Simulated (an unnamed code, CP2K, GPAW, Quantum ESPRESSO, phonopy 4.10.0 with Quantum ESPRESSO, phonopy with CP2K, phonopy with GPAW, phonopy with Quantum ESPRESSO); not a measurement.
# Ba3Tl (Pm-3m): modes at Γ in several programs

Aim: the zone-centre modes of Ba3Tl (Pm-3m) from the forces on displaced atoms, in more than one program.

Program: Quantum ESPRESSO 7.5. Level of theory: DFT PBE, scalar-relativistic, plane waves, JTH PAW pseudopotentials (first level). Results are calculated unless marked as measured.

The structure was built from a prototype and need not be the compound's stable phase.

## 1. Set-up

Symmetry: Pm-3m, No. 221, cubic system. The conventional cell has a = 5.937 Å, b = 5.937 Å, c = 5.937 Å, α = 90.00°, β = 90.00°, γ = 90.00°. Nearest to Tl lie 12 Ba at 4.20 Å. Nearest to Ba lie 8 Ba at 4.20 Å and 4 Tl at 4.20 Å. Farther neighbours are not listed.

## 2. A first look

A cheap run with smearing and empty bands tells whether the crystal has a gap, which sets the smearing width and the k meshes later on.

This step: DFT PBE, scalar-relativistic, plane waves, PAW; PAW set soft_1 (unnamed code).

File input.yaml:

```yaml
crystal:
  lattice:
    - [5.93712112, 0.0, 0.0]
    - [0.0, 5.93712112, 0.0]
    - [0.0, 0.0, 5.93712112]
  atoms:
    - { symbol: Tl, position: [0.0, 0.0, 0.0] }
    - { symbol: Ba, position: [0.0, 0.5, 0.5] }
    - { symbol: Ba, position: [0.5, 0.0, 0.5] }
    - { symbol: Ba, position: [0.5, 0.5, 0.0] }
kpoints:
  mp_grid: { grid: [4, 4, 4] }
hamiltonian:
  xc: pbe
  pseudopotentials: { kind: paw, paw: { folder: soft_1 } }
scf:
  occupations: { method: gaussian, width: 0.1 }
output:
  forces: true
  stress: true
  eigenvalues: true
```

The run is started by

```console
> dft run input.yaml --threads 4 --pin off --max-ram 9216MiB --backend cpu --events-out ev --progress --plain --runs-dir out
```

Numbers of over 12 decimals in the logs are rounded to 6 here.

Log:

```text
Engine: dft, aarch64-unknown-linux-gnu
Pseudopotentials: kind: paw
Pseudopotential: Tl, paw, valence charge 13, recommended cutoff 420 eV (normal), soft_1/Tl.paw
Pseudopotential: Ba, paw, valence charge 10, recommended cutoff 420 eV (normal), soft_1/Ba.paw
Functional definition: PBE
  parameter kappa = 0.804
  parameter beta = 0.066725
  exchange = pbe_x(kappa = kappa, mu = beta*pi^2/3)
  correlation = pbe_c(beta = beta)
Crystal: 4 atoms, lattice volume = 209.280 Å³
Basis set: ecut = 420 eV, 4067 PW (Γ), exchange–correlation on 80×80×80 points (8 copies of the dense FFT grid, shifted against one another)
Bands: 26, of which v1, the nominal top of the filled ones, is band 22 counted from 1 (21 counted from 0)
Symmetry: 48 space group operations
Space group: Pm-3m (ITA 221), of the structure as read, at distance tolerance 5.9e-5 Å
k-points: 10 of 64
[...]
E_smearing   = -0.037734  (= −TS)
  E_closure    = 0.000000  (closes the sum)
  Σ components = -29295.870310   (vs F -29295.870310, Δ=0.00e0)
--- Forces (eV/Å), atoms counted from 1 ---
  atom   1  Tl    -0.00000000    -0.00000000     0.00000000
  atom   2  Ba     0.00000000     0.00000000     0.00000000
  atom   3  Ba     0.00000000    -0.00000000     0.00000000
  atom   4  Ba     0.00000000    -0.00000000    -0.00000000
  max |Σ_I F_I| component: 1.22e-29 eV/Å
--- Stress (GPa, compression-positive) ---
       -1.296660       0.000000       0.000000
       -0.000000      -1.296660       0.000000
        0.000000       0.000000      -1.296660
  P = ⅓ Tr σ = -1.2967 GPa (-12.967 kbar)
--- Band table (eV; the first three rows and the last of 10) ---
  k-point 0: bands = [... 18 lower, 4.8796, 6.6814, 6.6814, 6.9058, 6.9058, 6.9058, 7.5617, 7.5617]
  k-point 1: bands = [... 18 lower, 5.0358, 5.9927, 6.7363, 6.7363, 7.0230, 7.0786, 7.4613, 7.7858]
  k-point 2: bands = [... 18 lower, 4.8206, 6.1556, 6.5805, 6.5805, 7.1751, 7.7455, 7.8716, 8.2403]
  k-point 9: bands = [... 18 lower, 6.1950, 6.1950, 6.1950, 6.7935, 6.7935, 6.7935, 8.2783, 8.4871]
[key lines of the parts left out:]
SCF converged after 10 iterations
Free energy (F): -29295.870310 eV
Fermi energy:    6.655445 eV
```

Wall time 1 s (4 threads of Arm Neoverse V2, shared host); peak memory 0.5 GiB; 3.6 s of CPU time.

Numbers from this step:

- pressure: -1.297 GPa
- volume per atom: 52.32 Å³
- gap on the k-mesh: 0 eV

No gap opens on this mesh, so smearing is kept; the start stands at -1.3 GPa.

## 3. The level's own cell, Quantum ESPRESSO PBE

A level has its own equilibrium cell, which is sought here; levels that aren't relaxed below take the first one's cell. Plane waves with JTH PAW potentials: the basis doesn't move with the atoms and converges with the cutoff.

This step: DFT PBE, scalar-relativistic, plane waves, JTH PAW pseudopotentials (Quantum ESPRESSO 7.5).

File relax.py:

```python
import os
import numpy as np
from ase.io import read, write
from ase.calculators.espresso import Espresso, EspressoProfile
from ase.constraints import FixSymmetry
from ase.optimize import BFGS
from ase.filters import FrechetCellFilter

def calculator(label):
    return Espresso(profile=EspressoProfile(command='mpirun -n 4 pw.x -nk 4', pseudo_dir=os.path.abspath('pseudo')), directory=label,
                    pseudopotentials={'Tl': 'Tl.upf', 'Ba': 'Ba.upf'}, kpts=(8, 8, 8),
                    input_data=dict(ecutwfc=54.0, ecutrho=270.0, occupations='smearing', smearing='fd', degauss=0.00735, conv_thr=1e-10,
                                    mixing_beta=0.7, electron_maxstep=200, tprnfor=True, tstress=True, disk_io='none'))

atoms = read('POSCAR')
atoms.set_constraint(FixSymmetry(atoms, symprec=1e-3))
atoms.calc = calculator('relax')
opt = BFGS(FrechetCellFilter(atoms), trajectory='relax.traj')
if not opt.run(fmax=0.002, steps=80):
    raise RuntimeError('relaxation not converged')
print('cell', atoms.cell.cellpar().round(4), 'volume per atom', round(atoms.get_volume() / len(atoms), 4))
```

File POSCAR:

```
Tl Ba
 1.0000000000000000
     5.9371211199999996    0.0000000000000000    0.0000000000000000
     0.0000000000000000    5.9371211199999996    0.0000000000000000
     0.0000000000000000    0.0000000000000000    5.9371211199999996
 Tl  Ba 
   1   3
Direct
  0.0000000000000000  0.0000000000000000  0.0000000000000000
  0.0000000000000000  0.5000000000000000  0.5000000000000000
  0.5000000000000000  0.0000000000000000  0.5000000000000000
  0.5000000000000000  0.5000000000000000  0.0000000000000000
```

The run is started by

```console
> python relax.py
```

Log:

```text
[clock times left out]
Step          Energy          fmax
BFGS:    0   -29189.112179        0.373495
BFGS:    1   -29189.117736        0.362291
BFGS:    2   -29189.188424        0.064740
BFGS:    3   -29189.192478        0.009303
BFGS:    4   -29189.192283        0.000299
cell [ 5.7115  5.7115  5.7115 90.     90.     90.    ] volume per atom 46.5783
```

Relaxation path:

```csv
step,energy less that of the first step (eV),volume (Å³)
1,0.0000,209.28
2,-0.0056,208.44
3,-0.0762,183.14
4,-0.0803,186.77
5,-0.0801,186.31
```

```csv
"conventional cell, symmetrised",before,after,change
a (Å),5.937,5.711,-3.8 %
b (Å),5.937,5.711,-3.8 %
c (Å),5.937,5.711,-3.8 %
volume (Å³/atom),52.32,46.58,-11.0 %
```

Final coordinates:

```xyz
4
Lattice="5.7115 0.0000 0.0000 0.0000 5.7115 0.0000 0.0000 0.0000 5.7115" Properties=species:S:1:pos:R:3 pbc="T T T"
Tl    0.0000    0.0000    0.0000
Ba    0.0000    2.8557    2.8557
Ba    2.8557    0.0000    2.8557
Ba    2.8557    2.8557    0.0000
```

Worked out from the results:

* volume per atom: 46.58 Å³

The cutoff is raised for this step, since the stress converges more slowly than the forces and a low one would shrink the cell.

## 4. Forces on displaced atoms, Quantum ESPRESSO PBE (own cell)

At the zone centre all cells move alike, so single atoms of the unit cell are moved, by 0.01 Å along the few directions that symmetry leaves unlike.

File forces.py:

```python
import os
import numpy as np
from ase.io import read, write
from ase.calculators.espresso import Espresso, EspressoProfile
from glob import glob

def calculator(label):
    return Espresso(profile=EspressoProfile(command='mpirun -n 4 pw.x -nk 4', pseudo_dir=os.path.abspath('pseudo')), directory=label,
                    pseudopotentials={'Tl': 'Tl.upf', 'Ba': 'Ba.upf'}, kpts=(8, 8, 8),
                    input_data=dict(ecutwfc=40.0, ecutrho=200.0, occupations='smearing', smearing='fd', degauss=0.00735, conv_thr=1e-10,
                                    mixing_beta=0.7, electron_maxstep=200, tprnfor=True, tstress=False, disk_io='none'))

forces = []
for name in sorted(glob('POSCAR-*')):
    atoms = read(name, format='vasp')
    atoms.calc = calculator(name.replace('POSCAR', 'disp'))
    forces.append(atoms.get_forces())
    print(name, 'energy', round(atoms.get_potential_energy(), 6), 'eV  largest force', round(float(abs(forces[-1]).max()), 5), 'eV/A', flush=True)
np.save('forces.npy', np.array(forces))
```

File POSCAR:

```
Tl Ba
 1.0000000000000000
     5.7114686000000026    0.0000000000000000    0.0000000000000000
     0.0000000000000000    5.7114686000000026    0.0000000000000000
     0.0000000000000000    0.0000000000000000    5.7114686000000026
 Tl  Ba 
   1   3
Direct
  0.0000000000000000  0.0000000000000000  0.0000000000000000
  0.0000000000000000  0.5000000000000000  0.5000000000000000
  0.5000000000000000  0.0000000000000000  0.5000000000000000
  0.5000000000000000  0.5000000000000000  0.0000000000000000
```

File displace.py:

```python
import phonopy
from phonopy.interface.calculator import read_crystal_structure, write_supercells_with_displacements

cell, info = read_crystal_structure('POSCAR', interface_mode='vasp')
ph = phonopy.Phonopy(cell, supercell_matrix=[1, 1, 1], primitive_matrix='P')
ph.generate_displacements(distance=0.01)
write_supercells_with_displacements('vasp', ph.supercell, ph.supercells_with_displacements)
ph.save('phonopy_disp.yaml')
print(len(ph.supercells_with_displacements), 'displaced supercells of', len(ph.supercell), 'atoms')
```

The run is started by

```console
> python displace.py
> python forces.py
```

Log:

```text
POSCAR-001 energy -29189.167399 eV  largest force 0.00373 eV/A
POSCAR-002 energy -29189.167332 eV  largest force 0.02001 eV/A
```

The largest force components lie between 0.0037 and 0.020 eV/Å; forces this small want a tight SCF. The forces are taken at 40 Ry, well under the cutoff of the relaxation, so they carry a larger basis error.

## 5. Force constants by phonopy, Quantum ESPRESSO PBE (own cell)

Forces over shifts give the constants, symmetry fills in the rest, and the drift of the forces is removed so that the acoustic modes vanish at Γ.

File phonons.py:

```python
import numpy as np
import phonopy

ph = phonopy.load('phonopy_disp.yaml', produce_fc=False, is_nac=False)
f = np.load('forces.npy')
ph.forces = f - f.mean(axis=1, keepdims=True)
ph.produce_force_constants()
ph.symmetrize_force_constants()
ph.run_qpoints([[0, 0, 0]])
print('THz', np.round(ph.qpoints.frequencies[0], 3))
ph.set_irreps([0, 0, 0], degeneracy_tolerance=0.05)
ph.show_irreps()
```

The run is started by

```console
> python phonons.py
```

Log:

```text
THz [-0.     0.     0.     0.417  0.417  0.417  0.867  0.867  0.867  2.668
  2.668  2.668]

-------------------------------
  Irreducible representations
-------------------------------
q-point: [0. 0. 0.]
Point group: m-3m
Point group at q-point: m-3m

Original rotation matrices:

     1         2         3         4         5         6
 --------  --------  --------  --------  --------  --------
  1  0  0  -1  0  0   0 -1  0   0  1  0  -1  0  0   1  0  0
  0  1  0   0 -1  0   1  0  0  -1  0  0   0 -1  0   0  1  0
  0  0  1   0  0 -1   0  0  1   0  0 -1   0  0  1   0  0 -1

     7         8         9        10        11        12
 --------  --------  --------  --------  --------  --------
  0  1  0   0 -1  0   1  0  0  -1  0  0   0 -1  0   0  1  0
 -1  0  0   1  0  0   0 -1  0   0  1  0  -1  0  0   1  0  0
  0  0  1   0  0 -1   0  0 -1   0  0  1   0  0 -1   0  0  1

    13        14        15        16        17        18
 --------  --------  --------  --------  --------  --------
 -1  0  0   1  0  0   0  1  0   0 -1  0   0  0  1   0  0 -1
  0  1  0   0 -1  0   1  0  0  -1  0  0   1  0  0  -1  0  0
  0  0 -1   0  0  1   0  0 -1   0  0  1   0  1  0   0 -1  0

    19        20        21        22        23        24
 --------  --------  --------  --------  --------  --------
  0  0  1   0  0 -1   0  0  1   0  0 -1   0  0  1   0  0 -1
  0 -1  0   0  1  0  -1  0  0   1  0  0   0  1  0   0 -1  0
  1  0  0  -1  0  0   0 -1  0   0  1  0  -1  0  0   1  0  0

    25        26        27        28        29        30
 --------  --------  --------  --------  --------  --------
  0  0 -1   0  0  1   0  0 -1   0  0  1   0  0 -1   0  0  1
  1  0  0  -1  0  0   0 -1  0   0  1  0  -1  0  0   1  0  0
  0 -1  0   0  1  0  -1  0  0   1  0  0   0  1  0   0 -1  0

    31        32        33        34        35        36
 --------  --------  --------  --------  --------  --------
  0  0 -1   0  0  1   0  1  0   0 -1  0   1  0  0  -1  0  0
[...]
37        38        39        40        41        42
 --------  --------  --------  --------  --------  --------
[...]
43        44        45        46        47        48
 --------  --------  --------  --------  --------  --------
[...]
Transformation matrix:

 1.000  0.000  0.000
 0.000  1.000  0.000
 0.000  0.000  1.000

Rotation matrices after transformation matrix:

     E         i        C4        S4       C4^2       sgh
 --------  --------  --------  --------  --------  --------
[...]
C4        S4       C4^2       sgh       C2        sgd
 --------  --------  --------  --------  --------  --------
[...]
C4^2       sgh       C2        sgd       C3        S6
 --------  --------  --------  --------  --------  --------
[...]
C2        sgd       C3        S6        C4        S4
 --------  --------  --------  --------  --------  --------
[...]
C3        S6        C2        sgd       C3        S6
 --------  --------  --------  --------  --------  --------
[...]
C4        S4        C3        S6        C4        S4
 --------  --------  --------  --------  --------  --------
[...]
0  1  0   0 -1  0   0  0  1   0  0 -1   0  0  1   0  0 -1
  1  0  0  -1  0  0   1  0  0  -1  0  0   0 -1  0   0  1  0

    C3        S6        C2        sgd       C3        S6
 --------  --------  --------  --------  --------  --------
  0 -1  0   0  1  0  -1  0  0   1  0  0   0 -1  0   0  1  0
  0  0  1   0  0 -1   0  0  1   0  0 -1   0  0 -1   0  0  1
 -1  0  0   1  0  0   0  1  0   0 -1  0   1  0  0  -1  0  0

    C2        sgd       C3        S6        C4        S4
 --------  --------  --------  --------  --------  --------
 -1  0  0   1  0  0   0  1  0   0 -1  0   1  0  0  -1  0  0
  0  0 -1   0  0  1   0  0 -1   0  0  1   0  0 -1   0  0  1
  0 -1  0   0  1  0  -1  0  0   1  0  0   0  1  0   0 -1  0

Character table:

  1 (  -0.000): T1u
    ( 3,   0.0) ( 3, 180.0) ( 1,   0.0) ( 1, 180.0) ( 1, 180.0) ( 1,   0.0)
    ( 1,   0.0) ( 1, 180.0) ( 1, 180.0) ( 1,   0.0) ( 1, 180.0) ( 1,   0.0)
    ( 1, 180.0) ( 1,   0.0) ( 1, 180.0) ( 1,   0.0) ( 0,   0.0) ( 0,   0.0)
    ( 1, 180.0) ( 1,   0.0) ( 0,   0.0) ( 0,   0.0) ( 1,   0.0) ( 1, 180.0)
    ( 0,   0.0) ( 0,   0.0) ( 1, 180.0) ( 1,   0.0) ( 0,   0.0) ( 0,   0.0)
    ( 1,   0.0) ( 1, 180.0) ( 0,   0.0) ( 0,   0.0) ( 1,   0.0) ( 1, 180.0)
    ( 0,   0.0) ( 0,   0.0) ( 1, 180.0) ( 1,   0.0) ( 0,   0.0) ( 0,   0.0)
    ( 1, 180.0) ( 1,   0.0) ( 0,   0.0) ( 0,   0.0) ( 1,   0.0) ( 1, 180.0)

  4 (   0.417): T2u
    ( 3,   0.0) ( 3, 180.0) ( 1, 180.0) ( 1,   0.0) ( 1, 180.0) ( 1,   0.0)
    ( 1, 180.0) ( 1,   0.0) ( 1, 180.0) ( 1,   0.0) ( 1,   0.0) ( 1, 180.0)
    ( 1, 180.0) ( 1,   0.0) ( 1,   0.0) ( 1, 180.0) ( 0,   0.0) ( 0,   0.0)
    ( 1,   0.0) ( 1, 180.0) ( 0,   0.0) ( 0,   0.0) ( 1, 180.0) ( 1,   0.0)
    ( 0,   0.0) ( 0,   0.0) ( 1,   0.0) ( 1, 180.0) ( 0,   0.0) ( 0,   0.0)
    ( 1, 180.0) ( 1,   0.0) ( 0,   0.0) ( 0,   0.0) ( 1, 180.0) ( 1,   0.0)
    ( 0,   0.0) ( 0,   0.0) ( 1,   0.0) ( 1, 180.0) ( 0,   0.0) ( 0,   0.0)
    ( 1,   0.0) ( 1, 180.0) ( 0,   0.0) ( 0,   0.0) ( 1, 180.0) ( 1,   0.0)

  7 (   0.867): T1u
[...]
10 (   2.668): T1u
    ( 3,   0.0) ( 3, 180.0) ( 1,   0.0) ( 1, 180.0) ( 1, 180.0) ( 1,   0.0)
    ( 1,   0.0) ( 1, 180.0) ( 1, 180.0) ( 1,   0.0) ( 1, 180.0) ( 1,   0.0)
    ( 1, 180.0) ( 1,   0.0) ( 1, 180.0) ( 1,   0.0) ( 0,   0.0) ( 0,   0.0)
    ( 1, 180.0) ( 1,   0.0) ( 0,   0.0) ( 0,   0.0) ( 1,   0.0) ( 1, 180.0)
    ( 0,   0.0) ( 0,   0.0) ( 1, 180.0) ( 1,   0.0) ( 0,   0.0) ( 0,   0.0)
    ( 1,   0.0) ( 1, 180.0) ( 0,   0.0) ( 0,   0.0) ( 1,   0.0) ( 1, 180.0)
    ( 0,   0.0) ( 0,   0.0) ( 1, 180.0) ( 1,   0.0) ( 0,   0.0) ( 0,   0.0)
    ( 1, 180.0) ( 1,   0.0) ( 0,   0.0) ( 0,   0.0) ( 1,   0.0) ( 1, 180.0)
```

Worked out from the results:

```
highest optical zone-centre mode (no LO-TO term) : 88.98 cm⁻¹
lowest optical zone-centre mode                  : 13.9 cm⁻¹
```

No LO-TO term; unit eigenvectors of the mass-weighted matrix. The modes at Γ (shares of kinetic energy by element, %):

```csv
mode,frequency (cm⁻¹),symmetry,Tl %,Ba %
1,0.0,T1u,33,67
2,0.0,T1u,33,67
3,0.0,T1u,33,67
4,13.9,T2u,0,100
5,13.9,T2u,0,100
6,13.9,T2u,0,100
7,28.9,T1u,67,33
8,28.9,T1u,67,33
9,28.9,T1u,67,33
10,89.0,T1u,0,100
11,89.0,T1u,0,100
12,89.0,T1u,0,100
```

Displacements in mode 4 (13.9 cm⁻¹), the largest set to 1:
```
Tl1  0.00  0.00  0.00
Ba2  0.00 -0.04  1.00
Ba3 -0.09  0.00 -1.00
Ba4  0.09  0.04  0.00
```

Displacements in mode 11 (89.0 cm⁻¹), the largest set to 1:
```
Tl1  0.00  0.01 -0.04
Ba2  0.00  0.12 -0.47
Ba3  0.00 -0.26 -0.47
Ba4  0.00  0.12  1.00
```

The lowest optical mode at Γ lies at 14 cm⁻¹.

## 6. Forces on displaced atoms, GPAW PBE

Plane waves don't move with the atoms and converge with the cutoff; the PAW setups add fixed atomic parts.

This step: DFT PBE, scalar-relativistic, plane waves, GPAW PAW setups (GPAW 26.7.0).

File forces.py:

```python
import os
import numpy as np
from ase.io import read, write
from gpaw import GPAW, PW, FermiDirac
from glob import glob
from ase.parallel import parprint, world

def calculator(label):
    return GPAW(mode=PW(500), xc='PBE', kpts={'size': (8, 8, 8), 'gamma': True}, occupations=FermiDirac(0.1),
                convergence={'forces': 1e-4, 'density': 1e-7}, maxiter=200, txt=label + '.txt')

forces = []
for name in sorted(glob('POSCAR-*')):
    atoms = read(name, format='vasp')
    atoms.calc = calculator(name.replace('POSCAR', 'disp'))
    forces.append(atoms.get_forces())
    parprint(name, 'energy', round(atoms.get_potential_energy(), 6), 'eV  largest force', round(float(abs(forces[-1]).max()), 5), 'eV/A', flush=True)
if world.rank == 0:
    np.save('forces.npy', np.array(forces))
```

POSCAR is that of step 4.

displace.py is that of step 4.

The run is started by

```console
> python displace.py
> mpirun -n 4 gpaw python forces.py
```

Log:

```text
POSCAR-001 energy -8.632144 eV  largest force 0.00419 eV/A
POSCAR-002 energy -8.631735 eV  largest force 0.01973 eV/A
```

Worked out from the results:

```
net force left over, by displaced cell : 4.00e-5, 0 eV/Å
```

The largest force components lie between 0.0042 and 0.020 eV/Å; forces this small want a tight SCF.

(Continued in part 2 of 2.)

[Host names and launcher messages were left out of these logs when they were recorded.]

[Logs are printed without paths, hosts, clocks, repeated set-up lines and the standing remarks that a program may print on its own settings, such as how far it seeks lower states.]

[Hosts, paths, dates, database ids (printed as entryN), source tags and the programs' standing remarks are cut or masked in the printed files.]
